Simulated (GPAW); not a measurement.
## Quasiparticle gap of Zn2CdS3 (ordered alloy, started on the zincblende lattice) (P3m1) in GPAW

Wanted: ground state, empty states, screening and self-energy for Zn2CdS3 (ordered alloy, started on the zincblende lattice) (P3m1).

Calculated with GPAW 26.7.0; LDA and many-body steps on it, plane waves.

The structure was built from a prototype and need not be the compound's stable phase.

**1. Starting point**

The structure is trigonal, space group P3m1 (No. 156). The conventional cell has a = 3.692 Å, b = 3.692 Å, c = 9.043 Å, α = 90.00°, β = 90.00°, γ = 120.00°. Zn has 4 S at 2.26 Å nearest. Nearest to S lie 4 Zn at 2.26 Å. Nearest to Zn lie 4 S at 2.26 Å. S has 1 Cd at 2.26 Å and 3 Zn at 2.26 Å nearest. Cd has 4 S at 2.26 Å nearest. Nearest to S lie 1 Zn at 2.26 Å and 3 Cd at 2.26 Å. Farther neighbours and most contacts between anions are not listed.

The start is a generated structure, not a measured one. The structure type comes from a generator and need not be one that this composition takes.

**2. Relaxation**

This step: GPAW 26.7.0; DFT, LDA, plane waves, PAW.

Gaps follow bond lengths, so the structure is brought to rest first.

run.py reads:

```python
import json
import numpy as np
from gpaw.mpi import world
from ase import Atoms
from ase.constraints import FixSymmetry
from ase.filters import FrechetCellFilter
from ase.optimize import BFGS
from gpaw import GPAW, PW, FermiDirac

atoms = Atoms(['Zn', 'S', 'Zn', 'S', 'Cd', 'S'],
    cell=[[3.6919253734, 0.0000000000, 0.0000000000],
      [-1.8459626867, 3.1973011623, 0.0000000000],
      [0.0000000000, 0.0000000000, 9.0433333333]],
    scaled_positions=[[0.0000000000, 0.0000000000, 0.0000000000],
      [0.6666666667, 0.3333333333, 0.9166666667],
      [0.6666666667, 0.3333333333, 0.6666666667],
      [0.3333333333, 0.6666666667, 0.5833333333],
      [0.3333333333, 0.6666666667, 0.3333333333],
      [0.0000000000, 0.0000000000, 0.2500000000]],
    pbc=(True, True, True))
atoms.set_constraint(FixSymmetry(atoms))
atoms.calc = GPAW(mode=PW(700),
    xc='LDA',
    kpts={'size': (6, 6, 2), 'gamma': True},
    occupations=FermiDirac(0.02),
    convergence={'density': 1e-5},
    txt='relax.txt')
steps = []
opt = BFGS(FrechetCellFilter(atoms, mask=[1, 1, 1, 1, 1, 1]), logfile='bfgs.log')
opt.attach(lambda: steps.append([atoms.get_potential_energy(), atoms.cell[:], atoms.positions.copy(), atoms.get_forces()]))
converged = opt.run(fmax=0.03, steps=50)
res = {'converged': bool(converged), 'steps': steps, 'cell': atoms.cell[:], 'frac': atoms.get_scaled_positions()}

if world.rank == 0:
    with open('result.json', 'w') as f:
        json.dump(res, f, default=lambda x: x.tolist())
```

Launch:

```
$ mpirun -n 4 gpaw python run.py
```

Numbers of over 12 decimals in the logs are rounded to 6 here.

Output:

```text
Step     Time          Energy          fmax
BFGS:    0       -23.144090        2.372840
BFGS:    1       -23.393336        1.818833
BFGS:    2       -23.915048        1.089353
[...]
BFGS:   18       -24.096268        0.033216
BFGS:   19       -24.096327        0.009257
```

The job ended after 5.3 min (4 MPI ranks of Arm Neoverse V1, shared host; peak memory 1.4 GiB).

Step by step:

| step | energy less that of the first step (eV) | largest force (eV/Å) |
| --- | --- | --- |
| 1 | 0.0000 | 2.3728 |
| 2 | -0.2492 | 1.8116 |
| 3 | -0.7710 | 1.0665 |
| 4 | -0.8458 | 0.9310 |
| 5 | -0.9156 | 0.5676 |
| 6 | -0.9374 | 0.3810 |
| 7 | -0.9451 | 0.1984 |
| 8 | -0.9467 | 0.1649 |
| 9 | -0.9480 | 0.1495 |
| 10 | -0.9497 | 0.0853 |
| 11 | -0.9507 | 0.0680 |
| 12 | -0.9511 | 0.0429 |
| 13 | -0.9514 | 0.0310 |
| 14 | -0.9516 | 0.0201 |
| 15 | -0.9517 | 0.0340 |
| 16 | -0.9518 | 0.0428 |
| 17 | -0.9519 | 0.0456 |
| 18 | -0.9521 | 0.0490 |
| 19 | -0.9522 | 0.0316 |
| 20 | -0.9522 | 0.0088 |

The atoms that moved most (Å):

| atom | dx | dy | dz | length |
| --- | --- | --- | --- | --- |
| S6 | 0.000 | 0.000 | -0.186 | 0.186 |
| S4 | 0.000 | 0.000 | 0.150 | 0.150 |
| Zn1 | 0.000 | 0.000 | -0.088 | 0.088 |
| Zn3 | 0.000 | 0.000 | 0.077 | 0.077 |
| Cd5 | 0.000 | 0.000 | 0.056 | 0.056 |
| S2 | 0.000 | 0.000 | -0.008 | 0.008 |

The relaxed structure:

```xyz
6
Lattice="3.8319 0.0000 0.0000 -1.9160 3.3185 0.0000 0.0000 0.0000 9.5054" Properties=species:S:1:pos:R:3 pbc="T T T"
Zn    0.0000    0.0000   -0.0885
S     1.9160    1.1062    8.7048
Zn    1.9160    1.1062    6.4143
S     0.0000    2.2124    5.6947
Cd    0.0000    2.2124    3.2243
S     0.0000    0.0000    2.1901
```

**3. Ground state**

The ground-state density comes first.

run.py reads:

```python
import json
import numpy as np
from gpaw.mpi import world
from ase import Atoms
from gpaw import GPAW, PW, FermiDirac

atoms = Atoms(['Zn', 'S', 'Zn', 'S', 'Cd', 'S'],
    cell=[[3.8319302579, 0.0000000000, 0.0000000000],
      [-1.9159651290, 3.3185489489, 0.0000000000],
      [0.0000000000, 0.0000000000, 9.5053501773]],
    scaled_positions=[[0.0000000000, 0.0000000000, 0.9906911127],
      [0.6666666667, 0.3333333333, 0.9157775607],
      [0.6666666667, 0.3333333333, 0.6748069508],
      [0.3333333333, 0.6666666667, 0.5991096429],
      [0.3333333333, 0.6666666667, 0.3392046642],
      [0.0000000000, 0.0000000000, 0.2304082114]],
    pbc=(True, True, True))
calc = GPAW(mode=PW(600),
    xc='LDA',
    kpts={'size': (6, 6, 4), 'gamma': True},
    occupations=FermiDirac(0.001),
    nbands=-9,
    convergence={'density': 1e-6, 'bands': -3},
    maxiter=100,
    txt='gs.txt')
atoms.calc = calc
res = {'energy': atoms.get_potential_energy()}
kpts = calc.get_ibz_k_points()
res['kpts'] = kpts
res['eigenvalues'] = [calc.get_eigenvalues(kpt=k) for k in range(len(kpts))]
res['n_electrons'] = calc.get_number_of_electrons()
calc.write('gs.gpw')

if world.rank == 0:
    with open('result.json', 'w') as f:
        json.dump(res, f, default=lambda x: x.tolist())
```

Launch:

```
$ mpirun -n 4 gpaw python run.py
```

Output:

```text
__  _  _
 | _ |_)|_||  |
 |__||  | ||/\| - 26.7.0

Input parameters:
  mode=PW(ecut=600.0),
  convergence={'density': 1e-06, 'bands': -3},
  kpts=MonkhorstPack(size=(6, 6, 4), gamma=True),
  maxiter=100,
  nbands=-9,
  occupations=Occupations(name='fermi-dirac', width=0.001, fixmagmom=False),
  xc=XC(name='LDA')
  [... matrices ...]
Diagonalizing LCAO Hamiltonian
Converting LCAO to pw mode

       Zn    S

         S   Zn

         Cd

       S

Atoms  # Å, Bohr magnetons
|   | symbol |         x |        y |        z |    initial magnetic moments |
| 0 |     Zn |  0.000000 | 0.000000 | 9.416866 | ( 0.0000,  0.0000,  0.0000) |
| 1 |      S |  1.915965 | 1.106183 | 8.704786 | ( 0.0000,  0.0000,  0.0000) |
| 2 |     Zn |  1.915965 | 1.106183 | 6.414276 | ( 0.0000,  0.0000,  0.0000) |
| 3 |      S | -0.000000 | 2.212366 | 5.694747 | ( 0.0000,  0.0000,  0.0000) |
| 4 |     Cd | -0.000000 | 2.212366 | 3.224259 | ( 0.0000,  0.0000,  0.0000) |
| 5 |      S |  0.000000 | 0.000000 | 2.190111 | ( 0.0000,  0.0000,  0.0000) |

Unit cell  # Å
| periodic |         x |        y |        z |  lengths |     angles |
|      yes |  3.831930 | 0.000000 | 0.000000 | 3.831930 |  90.000000 |
|      yes | -1.915965 | 3.318549 | 0.000000 | 3.831930 |  90.000000 |
|      yes |  0.000000 | 0.000000 | 9.505350 | 9.505350 | 120.000000 |

Number of symmetries: 6
Symmetry operations  # r_c * U_cc + t_c -> r_c
|   | kind |            matrix            |
| 0 |  σ   |  1, 1, 0,  0,-1, 0,  0, 0, 1 |
| 1 |  E   |  1, 0, 0,  0, 1, 0,  0, 0, 1 |
| 2 |  C3  |  0, 1, 0, -1,-1, 0,  0, 0, 1 |
| 3 |  σ   |  0,-1, 0, -1, 0, 0,  0, 0, 1 |
| 4 |  σ   | -1, 0, 0,  1, 1, 0,  0, 0, 1 |
| 5 |  C3  | -1,-1, 0,  1, 0, 0,  0, 0, 1 |

BZ-sampling:
  Number of BZ points: 144
  Number of IBZ points: 24

  Monkhorst-Pack size: [6, 6, 4]
  Monkhorst-Pack shift: [0.083333, 0.083333, 0.125]

K-points  # in reciprocal-cell coordinates
|     |                                coordinates |     weight |
|   0 | (  0.00000000,   0.00000000,   0.00000000) | 0.00694444 |
|   1 | (  0.00000000,   0.00000000,   0.25000000) | 0.01388889 |
|   2 | (  0.00000000,   0.00000000,   0.50000000) | 0.00694444 |
|   3 | (  0.16666667,   0.00000000,  -0.25000000) | 0.04166667 |
|   4 | (  0.16666667,   0.00000000,   0.00000000) | 0.04166667 |
|   5 | (  0.16666667,   0.00000000,   0.25000000) | 0.04166667 |
|   6 | (  0.16666667,   0.00000000,   0.50000000) | 0.04166667 |
|   7 | (  0.33333333,  -0.16666667,   0.00000000) | 0.04166667 |
|   8 | (  0.33333333,  -0.16666667,   0.25000000) | 0.08333333 |
|   9 | (  0.33333333,  -0.16666667,   0.50000000) | 0.04166667 |
| ... |                                            |            |
|  23 | (  0.50000000,   0.50000000,   0.50000000) | 0.02083333 |

Plane wave coefficients: 4082
Cutoff: 600.0 eV

Spin-components: 1 (collinear spins)
Bands:           36
Projectors:      33
Spin-degeneracy: 2
Datatype:        complex128

  Storage: CPU
  Wave functions: 56_166_912 bytes (14_041_728 per core)
  Projectors: 49_926_144 bytes (12_481_536 per core)
  [... matrices ...]
Parallelization:
  kpt:    4
  domain: 1
  band:   1

Density:
  Valence electrons: 54.0
  Components: 1
  Grid points: [24 24 54]
  Charge: 0.0  # |e|

Potential:
  Grid points: [24 24 54]

species:
  Zn:
    name:    Zinc
    Z:       30.0
    valence: 12
    core:    18
    charge:  0.0  # [|e|]
    compensation charges:
      type: gauss
      rc: 0.37  # [Å]
      lmax: 2
    cutoffs:
      filter: 2.14  # [Å]
      core: 2.28  # [Å]
    projectors
    | kind |    occ | energy [eV] | rcut [Å] |
    |   4s |  2.000 |      -6.218 |    1.286 |
    |   4p |  0.000 |      -1.230 |    1.270 |
    |   3d | 10.000 |     -10.426 |    1.180 |
    |    s |        |      20.994 |    1.286 |
    |    p |        |      25.981 |    1.270 |
    |    d |        |      16.786 |    1.180 |

    Using partial waves for Zn as LCAO basis

  S:
    name:    Sulfur
    Z:       16.0
    valence: 6
    core:    10
    charge:  0.0  # [|e|]
    compensation charges:
      type: gauss
      rc: 0.24  # [Å]
      lmax: 2
    cutoffs:
      filter: 1.77  # [Å]
      core: 1.66  # [Å]
    projectors
    | kind |    occ | energy [eV] | rcut [Å] |
    |   3s |  2.000 |     -17.278 |    0.974 |
    |   3p |  4.000 |      -7.106 |    0.979 |
    |    s |        |       9.933 |    0.974 |
    |    p |        |      20.105 |    0.979 |
    |    d |        |       0.000 |    0.900 |

    Using partial waves for S as LCAO basis

  Cd:
    name:    Cadmium
    Z:       48.0
    valence: 12
    core:    36
    charge:  0.0  # [|e|]
    compensation charges:
      type: gauss
      rc: 0.38  # [Å]
      lmax: 2
    cutoffs:
      filter: 2.12  # [Å]
      core: 2.62  # [Å]
    projectors
    | kind |    occ | energy [eV] | rcut [Å] |
    |   5s |  2.000 |      -5.950 |    1.191 |
    |   5p |  0.000 |      -1.328 |    1.228 |
    |   4d | 10.000 |     -11.904 |    1.164 |
    |    s |        |      21.261 |    1.191 |
    |    p |        |      25.883 |    1.228 |
    |    d |        |      15.307 |    1.164 |

    Using partial waves for Cd as LCAO basis

Reference energy: -282085.521890  # eV

eigensolver:
  PPCG
  Converge bands: -3
  niter=2

density mixing:
  MSR1-Mixer
  Pratt-step length: 0.05
  Maximum mixing coefficient: 0.75
  Old densities: 10
  SVD Regularization: 0.005
  Good broyden scale: 1.0
  Trust region scale: 1.0
  Backstep threshold: 4.0
  History deletion threshold: 6.0
  Fourier metric: weight=20.0, sigma=0.015

occupation numbers:
  Fermi-Dirac:
    width: 0.0010  # eV

poisson solver:
  ecut: 4800.0  # eV

xc functional:
  name: None

Initialization done in: 2.095 s

convergence criteria:
- Maximum integral of absolute [dens]ity change: 1e-06 electrons / valence electron
- Maximum [total energy] change in last 3 cyles: 0.0005 eV / valence electron
- Maximum integral of absolute [eigenst]ate change: 4e-08 eV^2 / valence electron
maximum number of iterations: 100

SCF iterations
|iter     |     time |      energy | eigst |  dens |
|iter:   1|  |  -25.247297 | +1.37 |       |
|iter:   2|  |  -25.055883 | +0.71 | -1.19 |
|iter:   3|  |  -24.119361 | +0.07 | -1.23 |
|iter:   4|  |  -24.102585 | -0.40 | -1.77 |
|iter:   5|  |  -24.092509c| -0.82 | -2.16 |
|iter:   6|  |  -24.089456c| -1.11 | -2.43 |
|iter:   7|  |  -24.089509c| -1.40 | -2.96 |
|iter:   8|  |  -24.089507c| -1.61 | -3.52 |
|iter:   9|  |  -24.089509c| -1.84 | -3.80 |
|iter:  10|  |  -24.089509c| -2.01 | -4.32 |
|iter:  11|  |  -24.089509c| -2.19 | -4.97 |
|iter:  12|  |  -24.089509c| -2.34 | -5.45 |
|iter:  13|  |  -24.089509c| -2.49 | -5.98 |
|iter:  14|  |  -24.089509c| -2.62 | -6.30c|
|iter:  15|  |  -24.089509c| -2.75 | -6.86c|
|iter:  16|  |  -24.089509c| -2.86 | -7.32c|
|iter:  17|  |  -24.089509c| -3.01 | -7.76c|
|iter:  18|  |  -24.089509c| -3.11 | -8.33c|
|iter:  19|  |  -24.089509c| -3.22 | -8.96c|
|iter:  20|  |  -24.089509c| -3.33 | -9.60c|
|iter:  21|  |  -24.089509c| -3.43 |-10.08c|
|iter:  22|  |  -24.089509c| -3.53 |-10.39c|
|iter:  23|  |  -24.089509c| -3.66 |-10.75c|
|iter:  24|  |  -24.089509c| -3.76 |-11.21c|
|iter:  25|  |  -24.089509c| -3.87 |-11.90c|
|iter:  26|  |  -24.089509c| -3.98 |-12.54c|
|iter:  27|  |  -24.089509c| -4.10 |-13.00c|
|iter:  28|  |  -24.089509c| -4.15 |-13.39c|
|iter:  29|  |  -24.089509c| -4.23 |-13.85c|
|iter:  30|  |  -24.089509c| -4.31 |-14.14c|
[...]
|iter:  56|  |  -24.089509c| -4.87 |-15.22c|
|iter:  57|  |  -24.089509c| -4.87 |-15.19c|
|iter:  58|  |  -24.089509c| -5.02 |-15.16c|
|iter:  59|  |  -24.089509c| -4.82 |-15.17c|
|iter:  60|  |  -24.089509c| -5.01 |-15.32c|
[... further lines of this kind ...]
|iter:  83|  |  -24.089509c| -7.73c|-15.09c|

Converged in 83 steps
SCF loop duration: 139.420 s (1.680 s/step)
Energy contributions relative to reference atoms: (reference = -282085.521890)
  [... matrices ...]
Energy contributions:
  Kinetic:          40.369314
  Coulomb:         -34.253920
  Zero:              0.153567
  External:          0.000000
  Xc:              -30.358471
  Entropy:          -0.000000
  Spinorbit:         0.000000
  ----------------------------
  Free energy:     -24.089509
  Extrapolated:    -24.089509

dipole moment: (-10.295357, -16.643501, 21.691914)  # |e|*Ang

Fermi level: 4.654
Eigenvalues  # (at kpt = [0.000, 0.000, 0.000])
| band index |      eig [eV] | occ [0-2] |
|          0 |        -9.203 |     2.000 |
|        ... |               |           |
|         19 |         0.072 |     2.000 |
|         20 |         3.160 |     2.000 |
|         21 |         3.160 |     2.000 |
|         22 |         3.479 |     2.000 |
|         23 |         3.479 |     2.000 |
|         24 |         4.022 |     2.000 |
|         25 |         4.268 |     2.000 |
|         26 |         4.268 |     2.000 |
|         27 |         5.674 |     0.000 |
[...]
|         31 |        10.246 |     0.000 |
|         32 |        10.246 |     0.000 |
|         33 |        10.665 |     0.000 |
|         34 |        11.202 |     0.000 |
|         35 |        11.567 |     0.000 |

Gap: 1.406 eV
Transition (v -> c):
  (s=0, k=0, n=26, [0.00, 0.00, 0.00]) -> (s=0, k=0, n=27, [0.00, 0.00, 0.00])
No difference between direct/indirect transitions
# Writing to gs.gpw (mode='')
  [... matrices ...]
```

Run time: 2.4 min. Hardware: 4 MPI ranks; peak memory 0.9 GiB.

Numbers from this step:

```
total energy               : -24.09 eV
gap                        : 1.406 eV
k of the valence top       : 0, 0, 0
k of the conduction bottom : 0, 0, 0
least direct gap           : 1.406 eV
```

The gap is direct, at Γ.

(Continued in part 2 of 2.)

[Paths, hosts, dates, memory and timing lines, banners, echoed tables and standing remarks are left out of the program output.]

[Logs are printed without paths, hosts, clocks, repeated set-up lines and the standing remarks that a program may print on its own settings, such as how far it seeks lower states.]

[Runs of the session that timed out or met a known fault of the program may be left out.]

[Hosts, paths, dates, database ids (printed as entryN), source tags and the programs' standing remarks are cut or masked in the printed files.]
